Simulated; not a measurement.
Computed results, one entry a study.

## C(110) slab, H on the bottom face (90 atoms): cost and accuracy of settings

The cell holds 90 atoms: 60 C and 30 H. Cell: a = 12.611 Å, b = 10.701 Å, c = 14.151 Å, α = 90.0°, β = 90.0°, γ = 90.0°. It derives from C (diamond-structure). diamond-structure C (a = 3.567 A), (110) slab of 2 atomic planes, 5 x 3 surface cells, H on the broken bonds of the bottom face, 12 A of vacuum; displaced by a Gaussian of 0.02 A. Regions: slab, 60 atoms (60 C); hydrogen, 30 atoms (30 H). Vacuum lies along c.

| Item | Value |
| --- | --- |
| method | Kohn-Sham DFT, PBE+D4, PAW (set soft_2), plane waves (and 5 further levels or steps) |
| program | unnamed code |
| settings of one run | cutoff 420 eV, 1×1×1 k-mesh, Gaussian occupations, smearing width 0.05 eV, threads 4, repeats 1×1×1 |
| cost | 10 runs, 31 min in all on 4 threads of Arm Neoverse V2, shared host (the runs of this entry) |
| notes | In doubt: a hybrid run on one k-point (in some of the runs), which bears on gaps, levels and energies. One k-point samples the zone, so gaps and level spacings can miss the band edges. The program’s warnings: xc potential rough in thin density. At 90 atoms the fastest of the runs at a preset level, support functions low, takes roughly 3.9 times the time of plane waves (whose run also made extra analyses, so the like-for-like ratio is larger), in 15 SCF cycles against 17. The geometry was built by rule, was displaced at random and isn’t relaxed at this level: its force components are 2.0 eV/Å r.m.s. Beside vacuum, support functions can miss their usual error bounds without a warning. The main run has no spin polarisation, so any moments at edges, vacancies or dangling bonds can’t form in it. |
| free energy per atom | -171.9940 eV/atom |
| r.m.s. force component | 2.024 eV/Å |
| spacing of highest filled and lowest empty level | 0.6742 eV |
| wall time of the 10 DFT runs | 31 min |

Tightening the reference moves its forces by 0.17 % with a cutoff of 500 eV and 0.92 % with cutting off the images along the normal, within the tolerance. No finished run tests a denser k-mesh on its own, so convergence there is open. Of the other numerical variants, scf.mixing.algorithm = "anderson", scf.mixing.beta = 0.9 and scf.mixing.ndim = 2 (9.0e-4 %), support functions high (0.20 %) and support functions low (0.22 %) stay within 1 % of the reference; cutoff 200 eV (37 %) lies over 1 %. Among the changes of functional, dispersion, potentials or spin set against this reference that can be judged, functional r2SCAN+D4 (500 eV) moves the forces most, by 128 meV/Å r.m.s. (6.3 %). Left aside here: functional HSE06+D4 (361 meV/Å).

[Hosts, paths, dates, database ids (printed as entryN), source tags and the programs' standing remarks are cut or masked in the printed files.]
